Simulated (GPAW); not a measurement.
## YAgS2 (R3m): the Y L₃ absorption edge

Aim: the near-edge shape at the Y L₃ edge of YAgS2 (R3m), and what the core hole does to it.

Program: GPAW 26.7.0. Level of theory: X-ray absorption from dipole matrix elements to empty bands, plane-wave PAW LDA. Results are calculated unless marked as measured.

Report form: the programs' logs are mostly left out.

## (1) Starting point

Symmetry: R3m, No. 160, trigonal system. The conventional cell has a = 3.969 Å, b = 3.969 Å, c = 20.818 Å, α = 90.00°, β = 90.00°, γ = 120.00°. Nearest to Ag lie 4 S at 2.44 to 2.72 Å. Nearest to Y lie 6 S at 2.68 to 2.82 Å. Nearest to S lie 3 Ag at 2.72 Å and 3 Y at 2.82 Å. S has 1 Ag at 2.44 Å and 3 Y at 2.68 Å nearest. Farther neighbours and most contacts between anions are not listed.

## (2) Ground state of the crystal

The ground state comes first: it tells whether the system has a gap, which decides how the excited electron is treated.

scf.py

```python
import numpy as np
from ase import Atoms
from ase.parallel import parprint, paropen
from gpaw import GPAW, PW, FermiDirac, Mixer, MixerDif, setup_paths
from gpaw.test import gen
setup_paths.insert(0, '.')
gen('Y', name='nch2p', xcname='LDA', corehole=(2, 1, 0), write_xml=True)
from gpaw.mpi import world
world.barrier()

atoms = Atoms('AgYS2',
    cell=[[1.98446618, 1.14573208, 6.93945057],
     [-1.98446618, 1.14573208, 6.93945057],
     [0, -2.29146416, 6.93945057]],
    scaled_positions=[[0.14862881, 0.14862881, 0.14862881],
     [0.99961785, 0.99961785, 0.99961785],
     [0.74494019, 0.74494019, 0.74494019],
     [0.26581215, 0.26581215, 0.26581215]],
    pbc=True)
atoms.calc = calc = GPAW(legacy_gpaw=True, mode=PW(430, force_complex_dtype=True), xc='LDA', setups={1: 'nch2p'},
    kpts={'size': (7, 7, 7), 'gamma': True}, occupations=FermiDirac(0.05),
    charge=0, mixer=Mixer(0.1, 5, 50), maxiter=150,
    convergence={'density': 0.0001, 'eigenstates': 1e-6}, txt='scf.txt')
energy = atoms.get_potential_energy() + calc.get_reference_energy()
ef = calc.get_fermi_level()
out = dict(energy=energy, fermi=ef, forces=atoms.get_forces().tolist())
parprint(f'all-electron energy {energy:.4f} eV, Fermi level {ef:.4f} eV')
ev = np.array([[calc.get_eigenvalues(k, s) for k in range(len(calc.get_ibz_k_points()))] for s in range(calc.get_number_of_spins())])
out['homo'], out['lumo'], out['counts'] = ev[ev < ef].max(), ev[ev > ef].min(), sorted(set((ev < ef).sum((0, 2)).tolist()))
out['filled'] = (ev[:, 0] < ef).sum(1).tolist()
import json
with paropen('out.json', 'w') as f:
    json.dump(out, f)
```

Launch:

```console
$ OMP_NUM_THREADS=1 mpirun -n 4 gpaw python scf.py
```

Elapsed: 40 s, on 4 MPI ranks of Intel Xeon 6975P-C (Granite Rapids), shared host; peak memory 0.27 GiB; 2.7 min of CPU time.

The mesh shows a gap of 1.55 eV, so the hole is first treated in a charged cell, without the excited electron.

## (3) Spectrum without a core hole, Y atom 2

Without a hole the spectrum is the empty density of states of the right symmetry on the absorber, weighted by matrix elements. It needs only the small cell and serves as the baseline. The data set with a hole of occupation 0 only carries the core orbital.

The absorber has 3 S at 2.68 Å and 3 S at 2.82 Å (distorted octahedral, site symmetry 3m).

xas.py

```python
import numpy as np
from ase import Atoms
from ase.parallel import parprint, paropen
from gpaw import GPAW, PW, FermiDirac, Mixer, MixerDif, setup_paths
from gpaw.test import gen
setup_paths.insert(0, '.')
gen('Y', name='nch2p', xcname='LDA', corehole=(2, 1, 0), write_xml=True)
from gpaw.mpi import world
world.barrier()

atoms = Atoms('AgYS2',
    cell=[[1.98446618, 1.14573208, 6.93945057],
     [-1.98446618, 1.14573208, 6.93945057],
     [0, -2.29146416, 6.93945057]],
    scaled_positions=[[0.14862881, 0.14862881, 0.14862881],
     [0.99961785, 0.99961785, 0.99961785],
     [0.74494019, 0.74494019, 0.74494019],
     [0.26581215, 0.26581215, 0.26581215]],
    pbc=True)
atoms.calc = calc = GPAW(legacy_gpaw=True, mode=PW(430, force_complex_dtype=True), xc='LDA', setups={1: 'nch2p'},
    kpts={'size': (7, 7, 7), 'gamma': True}, occupations=FermiDirac(0.02),
    charge=0, mixer=Mixer(0.1, 5, 50), maxiter=150,
    convergence={'density': 0.0001, 'eigenstates': 1e-6}, txt='scf.txt')
energy = atoms.get_potential_energy() + calc.get_reference_energy()
ef = calc.get_fermi_level()
out = dict(energy=energy, fermi=ef, forces=atoms.get_forces().tolist())
parprint(f'all-electron energy {energy:.4f} eV, Fermi level {ef:.4f} eV')
ev = np.array([[calc.get_eigenvalues(k, s) for k in range(len(calc.get_ibz_k_points()))] for s in range(calc.get_number_of_spins())])
out['homo'], out['lumo'], out['counts'] = ev[ev < ef].max(), ev[ev > ef].min(), sorted(set((ev < ef).sum((0, 2)).tolist()))
out['filled'] = (ev[:, 0] < ef).sum(1).tolist()

from ase.units import Ha
from gpaw.xas import dipole_matrix_elements
nb = int(calc.get_number_of_electrons() / 2) + 64
top, nb = nb, nb + 8 + nb // 12
nscf = calc.fixed_density(kpts={'size': (5, 5, 5), 'gamma': True}, nbands=nb,
    convergence={'bands': top, 'eigenstates': 5e-3}, maxiter=60, txt='nscf.txt')
cell = atoms.cell.array
ops = [cell.T @ U.T @ np.linalg.inv(cell.T) for U in nscf.wfs.kd.symmetry.op_scc]
filled = [20]  # bands filled in the ground state, by spin
E = np.arange(-25, 34, 0.1)
fwhm = np.interp(E, [4, 25], [1.5, 3.5])
Y, X, zero, highest = 0, 0, 1e9, 1e9
for spin in range(nscf.get_number_of_spins()):
    wfs = nscf.wfs
    mine = wfs.bd.get_slice()  # this rank's bands
    A = dipole_matrix_elements(wfs.setups[1])
    eps = np.zeros((wfs.kd.nibzkpts, nb))
    d = np.zeros((3, A.shape[1], wfs.kd.nibzkpts, nb), complex)
    for kpt in wfs.kpt_u:
        if kpt.s == spin and 1 in kpt.P_ani:
            eps[kpt.k, mine] = kpt.eps_n * Ha
            d[:, :, kpt.k, mine] = (kpt.weight * wfs.nspins / 2) ** 0.5 * np.inner(A, kpt.P_ani[1])
    world.sum(eps)
    world.sum(d)
    T = np.einsum('amkn,bmkn->abkn', d, d.conj()).real
    T = sum(np.einsum('ai,ijkn,bj->abkn', R, T, R) for R in ops) / len(ops)
    empty = np.ones_like(eps, bool) & (np.arange(nb) >= filled[spin])
    zero, highest = min(zero, eps[empty].min()), min(highest, eps[:, top - 1].min())
    lines = [(eps, T, empty)] if spin == 0 else lines + [(eps, T, empty)]
for eps, T, empty in lines:
    f = np.einsum('aakn->akn', T).reshape(3, -1)
    x = eps.ravel() - zero
    w = np.interp(x, E, fwhm) / 2.35482
    g = np.exp(-0.5 * ((E[:, None] - x) / w) ** 2) / (w * (2 * np.pi) ** 0.5)
    Y = Y + (f * empty.ravel()) @ g.T
    X = X + (f * ~empty.ravel()) @ g.T
out.update(E=E.round(2).tolist(), xas=Y.tolist(), xes=X.tolist(), zero=zero, valid=highest - zero, nk=len(eps), nb=nb)
for i in range(0, len(E), 10):
    parprint(f'{E[i]:7.2f}', *(f'{v:10.3e}' for v in Y[:, i]))
import json
with paropen('out.json', 'w') as f:
    json.dump(out, f)
```

Launch:

```console
$ OMP_NUM_THREADS=1 mpirun -n 4 gpaw python xas.py
```

Run time: 62 s. Hardware: 4 MPI ranks; peak memory 0.37 GiB.

The Y L₃ spectrum, Y atom 2, no core hole (energy from the lowest empty level; intensity scaled to a mean of 1 over the first 20 eV; polarised curves are means over the symmetry-equivalent atoms):

```
E (eV)  isotropic  ε ⊥ c  ε ∥ c
  -2.0       0.00   0.00   0.00
  -1.5       0.01   0.01   0.01
  -1.0       0.04   0.04   0.04
  -0.5       0.17   0.16   0.18
   0.0       0.44   0.43   0.47
   0.5       0.84   0.81   0.89
   1.0       1.24   1.21   1.31
   1.5       1.64   1.63   1.66
   2.0       2.08   2.13   1.99
   2.5       2.48   2.58   2.30
   3.0       2.65   2.73   2.49
   3.5       2.53   2.53   2.55
   4.0       2.29   2.22   2.42
   4.5       1.96   1.91   2.06
   5.0       1.59   1.57   1.64
   5.5       1.25   1.24   1.29
   6.0       1.01   0.99   1.05
   6.5       0.86   0.84   0.90
   7.0       0.76   0.75   0.77
   7.5       0.73   0.75   0.68
   8.0       0.77   0.81   0.68
   8.5       0.84   0.89   0.76
   9.0       0.88   0.90   0.85
   9.5       0.86   0.84   0.91
  10.0       0.82   0.78   0.92
  10.5       0.78   0.74   0.86
  11.0       0.73   0.72   0.76
  11.5       0.67   0.67   0.66
  12.0       0.62   0.63   0.60
  12.5       0.60   0.62   0.58
  13.0       0.60   0.61   0.57
  13.5       0.60   0.62   0.56
  14.0       0.59   0.62   0.53
  14.5       0.58   0.61   0.51
  15.0       0.56   0.59   0.50
  15.5       0.55   0.57   0.51
  16.0       0.56   0.56   0.54
  16.5       0.56   0.56   0.57
  17.0       0.56   0.55   0.59
  17.5       0.55   0.54   0.59
  18.0       0.53   0.52   0.57
  18.5       0.51   0.50   0.55
  19.0       0.50   0.49   0.53
  19.5       0.51   0.50   0.54
  20.0       0.52   0.51   0.55
  20.5       0.55   0.53   0.57
  21.0       0.56   0.55   0.58
  21.5       0.57   0.57   0.59
  22.0       0.58   0.57   0.59
  22.5       0.58   0.57   0.59
  23.0       0.58   0.57   0.59
  23.5       0.58   0.58   0.59
  24.0       0.59   0.59   0.60
  24.5       0.61   0.60   0.61
  25.0       0.62   0.62   0.62
  25.5       0.63   0.62   0.63
  26.0       0.63   0.63   0.63
  26.5       0.62   0.62   0.62
  27.0       0.61   0.61   0.60
  27.5       0.59   0.60   0.58
  28.0       0.57   0.58   0.55
  28.5       0.54   0.56   0.52
  29.0       0.52   0.54   0.49
  29.5       0.51   0.52   0.48
  30.0       0.50   0.51   0.48
  30.5       0.51   0.52   0.49
  31.0       0.52   0.53   0.51
  31.5       0.55   0.56   0.53
  32.0       0.57   0.59   0.55
```

Main maxima below 30 eV (height): 3.0 eV (2.65), 9.0 eV (0.88) and 25.8 eV (0.63). At an L edge the dipole rule selects empty d (and weakly s) states on the absorber, and the strong line at the onset measures the empty part of its d band.

The same matrix elements for filled bands give the Y L₃ emission of Y atom 2 (ground-state approximation; energy from the lowest empty level, largest value 1):

```
E (eV)  emission
-24.00      0.00
-23.25      0.00
-22.50      0.00
-21.75      0.00
-21.00      0.00
-20.25      0.00
-19.50      0.00
-18.75      0.00
-18.00      0.00
-17.25      0.00
-16.50      0.00
-15.75      0.00
-15.00      0.00
-14.25      0.02
-13.50      0.06
-12.75      0.05
-12.00      0.01
-11.25      0.00
-10.50      0.00
 -9.75      0.00
 -9.00      0.00
 -8.25      0.00
 -7.50      0.01
 -6.75      0.08
 -6.00      0.28
 -5.25      0.44
 -4.50      0.55
 -3.75      0.88
 -3.00      0.95
 -2.25      0.52
 -1.50      0.14
 -0.75      0.02
  0.00      0.00
  0.75      0.00
  1.50      0.00
  2.25      0.00
  3.00      0.00
```

Emission maxima: -13.2 eV (0.06) and -3.2 eV (1.00).

## (4) Supercell without a hole, the energy reference

The photon energy needs a difference of total energies, so the cell and mesh of the coming hole run are first run without a hole.

scf.py, as its differences from that of step 2:

```diff
@@ -10,13 +10,21 @@
 
-atoms = Atoms('AgYS2',
-    cell=[[1.98446618, 1.14573208, 6.93945057],
-     [-1.98446618, 1.14573208, 6.93945057],
-     [0, -2.29146416, 6.93945057]],
-    scaled_positions=[[0.14862881, 0.14862881, 0.14862881],
-     [0.99961785, 0.99961785, 0.99961785],
-     [0.74494019, 0.74494019, 0.74494019],
-     [0.26581215, 0.26581215, 0.26581215]],
+atoms = Atoms('Ag3Y3S6',
+    cell=[[-5.95339853, -3.43719624, 0],
+     [5.95339853, -3.43719624, 0],
+     [1.98446618, 1.14573208, 6.93945057]],
+    scaled_positions=[[0.14862881, 0, 0.44588643],
+     [0.81529548, 0.33333333, 0.44588643],
+     [0.48196214, 0.66666667, 0.44588643],
+     [0.99961785, 0, 0.99885355],
+     [0.66628452, 0.33333333, 0.99885355],
+     [0.33295118, 0.66666667, 0.99885355],
+     [0.74494019, 0, 0.23482057],
+     [0.41160686, 0.33333333, 0.23482057],
+     [0.07827352, 0.66666667, 0.23482057],
+     [0.26581215, 0, 0.79743645],
+     [0.93247882, 0.33333333, 0.79743645],
+     [0.59914548, 0.66666667, 0.79743645]],
     pbc=True)
-atoms.calc = calc = GPAW(legacy_gpaw=True, mode=PW(430, force_complex_dtype=True), xc='LDA', setups={1: 'nch2p'},
-    kpts={'size': (7, 7, 7), 'gamma': True}, occupations=FermiDirac(0.05),
+atoms.calc = calc = GPAW(legacy_gpaw=True, mode=PW(430, force_complex_dtype=True), xc='LDA', setups={3: 'nch2p'},
+    kpts={'size': (3, 3, 3), 'gamma': True}, occupations=FermiDirac(0.02),
     charge=0, mixer=Mixer(0.1, 5, 50), maxiter=150,
```

Launch:

```console
$ OMP_NUM_THREADS=1 mpirun -n 4 gpaw python scf.py
```

It took 33 s on 4 MPI ranks; peak memory 0.33 GiB; 2.2 min of CPU time.

Reference energy: -774375.859 eV with the cores included.

## (5) Spectrum with FCH, Y atom 2

The holes are 6.9 Å apart. In GPAW the data set carries the hole's charge, so charge=0 means a charged cell and charge=-1 a neutral one. The excited electron is left out and a uniform background balances the charge. After the field has converged, empty bands are computed with the density fixed and the dipole matrix elements are summed.

xas.py, as its differences from that of step 3:

```diff
@@ -6,3 +6,3 @@
 setup_paths.insert(0, '.')
-gen('Y', name='nch2p', xcname='LDA', corehole=(2, 1, 0), write_xml=True)
+gen('Y', name='fch2p', xcname='LDA', corehole=(2, 1, 1), write_xml=True)
 from gpaw.mpi import world
@@ -10,13 +10,21 @@
 
-atoms = Atoms('AgYS2',
-    cell=[[1.98446618, 1.14573208, 6.93945057],
-     [-1.98446618, 1.14573208, 6.93945057],
-     [0, -2.29146416, 6.93945057]],
-    scaled_positions=[[0.14862881, 0.14862881, 0.14862881],
-     [0.99961785, 0.99961785, 0.99961785],
-     [0.74494019, 0.74494019, 0.74494019],
-     [0.26581215, 0.26581215, 0.26581215]],
+atoms = Atoms('Ag3Y3S6',
+    cell=[[-5.95339853, -3.43719624, 0],
+     [5.95339853, -3.43719624, 0],
+     [1.98446618, 1.14573208, 6.93945057]],
+    scaled_positions=[[0.14862881, 0, 0.44588643],
+     [0.81529548, 0.33333333, 0.44588643],
+     [0.48196214, 0.66666667, 0.44588643],
+     [0.99961785, 0, 0.99885355],
+     [0.66628452, 0.33333333, 0.99885355],
+     [0.33295118, 0.66666667, 0.99885355],
+     [0.74494019, 0, 0.23482057],
+     [0.41160686, 0.33333333, 0.23482057],
+     [0.07827352, 0.66666667, 0.23482057],
+     [0.26581215, 0, 0.79743645],
+     [0.93247882, 0.33333333, 0.79743645],
+     [0.59914548, 0.66666667, 0.79743645]],
     pbc=True)
-atoms.calc = calc = GPAW(legacy_gpaw=True, mode=PW(430, force_complex_dtype=True), xc='LDA', setups={1: 'nch2p'},
-    kpts={'size': (7, 7, 7), 'gamma': True}, occupations=FermiDirac(0.02),
+atoms.calc = calc = GPAW(legacy_gpaw=True, mode=PW(430, force_complex_dtype=True), xc='LDA', setups={3: 'fch2p'},
+    kpts={'size': (3, 3, 3), 'gamma': True}, occupations=FermiDirac(0.02),
     charge=0, mixer=Mixer(0.1, 5, 50), maxiter=150,
@@ -33,5 +41,5 @@
 from gpaw.xas import dipole_matrix_elements
-nb = int(calc.get_number_of_electrons() / 2) + 64
+nb = int(calc.get_number_of_electrons() / 2) + 186
 top, nb = nb, nb + 8 + nb // 12
-nscf = calc.fixed_density(kpts={'size': (5, 5, 5), 'gamma': True}, nbands=nb,
+nscf = calc.fixed_density(kpts={'size': (3, 3, 3), 'gamma': True}, nbands=nb,
     convergence={'bands': top, 'eigenstates': 5e-3}, maxiter=60, txt='nscf.txt')
@@ -39,4 +47,4 @@
 ops = [cell.T @ U.T @ np.linalg.inv(cell.T) for U in nscf.wfs.kd.symmetry.op_scc]
-filled = [20]  # bands filled in the ground state, by spin
-E = np.arange(-25, 34, 0.1)
+filled = [60]  # bands filled in the ground state, by spin
+E = np.arange(-6, 34, 0.1)
 fwhm = np.interp(E, [4, 25], [1.5, 3.5])
@@ -46,3 +54,3 @@
     mine = wfs.bd.get_slice()  # this rank's bands
-    A = dipole_matrix_elements(wfs.setups[1])
+    A = dipole_matrix_elements(wfs.setups[3])
     eps = np.zeros((wfs.kd.nibzkpts, nb))
@@ -50,5 +58,5 @@
     for kpt in wfs.kpt_u:
-        if kpt.s == spin and 1 in kpt.P_ani:
+        if kpt.s == spin and 3 in kpt.P_ani:
             eps[kpt.k, mine] = kpt.eps_n * Ha
-            d[:, :, kpt.k, mine] = (kpt.weight * wfs.nspins / 2) ** 0.5 * np.inner(A, kpt.P_ani[1])
+            d[:, :, kpt.k, mine] = (kpt.weight * wfs.nspins / 2) ** 0.5 * np.inner(A, kpt.P_ani[3])
     world.sum(eps)
```

Launch:

```console
$ OMP_NUM_THREADS=1 mpirun -n 4 gpaw python xas.py
```

Wall time 1.7 min (4 MPI ranks); peak memory 0.55 GiB.

The Y L₃ spectrum, Y atom 2, full core hole (charged cell) (energy from the lowest empty level; intensity scaled to a mean of 1 over the first 20 eV; polarised curves are means over the symmetry-equivalent atoms):

```
E (eV)  isotropic  ε ⊥ c  ε ∥ c
  -2.0       0.01   0.01   0.01
  -1.5       0.07   0.07   0.07
  -1.0       0.42   0.42   0.43
  -0.5       1.57   1.55   1.61
   0.0       3.25   3.20   3.35
   0.5       3.98   3.94   4.07
   1.0       3.46   3.49   3.41
   1.5       3.16   3.27   2.92
   2.0       3.34   3.47   3.07
   2.5       3.10   3.12   3.04
   3.0       2.38   2.30   2.53
   3.5       1.60   1.52   1.77
   4.0       1.01   0.97   1.08
   4.5       0.67   0.67   0.67
   5.0       0.53   0.53   0.52
   5.5       0.47   0.46   0.48
   6.0       0.44   0.42   0.47
   6.5       0.44   0.42   0.48
   7.0       0.48   0.48   0.50
   7.5       0.53   0.55   0.50
   8.0       0.59   0.62   0.53
   8.5       0.66   0.69   0.59
   9.0       0.71   0.72   0.68
   9.5       0.71   0.70   0.74
  10.0       0.67   0.64   0.73
  10.5       0.61   0.58   0.66
  11.0       0.54   0.53   0.56
  11.5       0.50   0.50   0.49
  12.0       0.48   0.49   0.46
  12.5       0.48   0.49   0.45
  13.0       0.49   0.50   0.45
  13.5       0.50   0.52   0.46
  14.0       0.50   0.52   0.46
  14.5       0.49   0.51   0.45
  15.0       0.49   0.50   0.45
  15.5       0.48   0.50   0.45
  16.0       0.48   0.49   0.46
  16.5       0.49   0.49   0.49
  17.0       0.49   0.48   0.51
  17.5       0.49   0.47   0.52
  18.0       0.49   0.46   0.53
  18.5       0.48   0.46   0.53
  19.0       0.48   0.46   0.52
  19.5       0.49   0.47   0.52
  20.0       0.50   0.49   0.53
  20.5       0.52   0.51   0.54
  21.0       0.54   0.53   0.55
  21.5       0.55   0.55   0.56
  22.0       0.56   0.56   0.56
  22.5       0.56   0.56   0.56
  23.0       0.56   0.56   0.57
  23.5       0.56   0.56   0.57
  24.0       0.57   0.56   0.58
  24.5       0.57   0.56   0.58
  25.0       0.58   0.57   0.58
  25.5       0.58   0.58   0.58
  26.0       0.58   0.58   0.57
  26.5       0.57   0.58   0.56
  27.0       0.56   0.57   0.54
  27.5       0.55   0.56   0.53
  28.0       0.53   0.55   0.51
  28.5       0.52   0.53   0.49
  29.0       0.51   0.52   0.48
  29.5       0.50   0.51   0.47
  30.0       0.49   0.50   0.48
  30.5       0.50   0.50   0.48
  31.0       0.51   0.52   0.50
  31.5       0.53   0.54   0.51
  32.0       0.55   0.56   0.53
```

Main maxima below 30 eV (height): 0.4 eV (3.99), 2.0 eV (3.34), 9.4 eV (0.72) and 25.6 eV (0.58). 

## (6) Cell without a hole, the energy reference

The cell and mesh change for the next run, so it gets a reference energy of its own.

scf.py

```python
import numpy as np
from ase import Atoms
from ase.parallel import parprint, paropen
from gpaw import GPAW, PW, FermiDirac, Mixer, MixerDif, setup_paths
from gpaw.test import gen
setup_paths.insert(0, '.')
gen('Y', name='nch2p', xcname='LDA', corehole=(2, 1, 0), write_xml=True)
from gpaw.mpi import world
world.barrier()

atoms = Atoms('AgYS2',
    cell=[[3.96893235, 0, 0],
     [-1.98446618, -3.43719624, 0],
     [0, 2.29146416, -6.93945057]],
    scaled_positions=[[0.85137119, 0.70274238, 0.55411357],
     [0.00038215, 0.0007643, 0.00114645],
     [0.25505981, 0.51011962, 0.76517943],
     [0.73418785, 0.4683757, 0.20256355]],
    pbc=True)
atoms.calc = calc = GPAW(legacy_gpaw=True, mode=PW(430, force_complex_dtype=True), xc='LDA', setups={1: 'nch2p'},
    kpts={'size': (5, 5, 5), 'gamma': True}, occupations=FermiDirac(0.02),
    charge=0, mixer=Mixer(0.1, 5, 50), maxiter=150,
    convergence={'density': 0.0001, 'eigenstates': 1e-6}, txt='scf.txt')
energy = atoms.get_potential_energy() + calc.get_reference_energy()
ef = calc.get_fermi_level()
out = dict(energy=energy, fermi=ef, forces=atoms.get_forces().tolist())
parprint(f'all-electron energy {energy:.4f} eV, Fermi level {ef:.4f} eV')
ev = np.array([[calc.get_eigenvalues(k, s) for k in range(len(calc.get_ibz_k_points()))] for s in range(calc.get_number_of_spins())])
out['homo'], out['lumo'], out['counts'] = ev[ev < ef].max(), ev[ev > ef].min(), sorted(set((ev < ef).sum((0, 2)).tolist()))
out['filled'] = (ev[:, 0] < ef).sum(1).tolist()
import json
with paropen('out.json', 'w') as f:
    json.dump(out, f)
```

Launch:

```console
$ OMP_NUM_THREADS=1 mpirun -n 4 gpaw python scf.py
```

Elapsed: 11 s, on 4 MPI ranks; peak memory 0.21 GiB; 45 s of CPU time.

(Part 1 of 2 ends here.)

[Logs are printed without paths, hosts, clocks, repeated set-up lines and the standing remarks that a program may print on its own settings, such as how far it seeks lower states.]

[Hosts, paths, dates, database ids (printed as entryN), source tags and the programs' standing remarks are cut or masked in the printed files.]

[Lists of maxima count a maximum above −3 eV only where it reaches 4 % of the highest in the window and stands out from its surroundings by 2 % of it (1.5 % where it reaches 55 %); shoulders and weaker maxima are passed over, and of the rest the first, up to two pre-edge ones and the few strongest are named.]
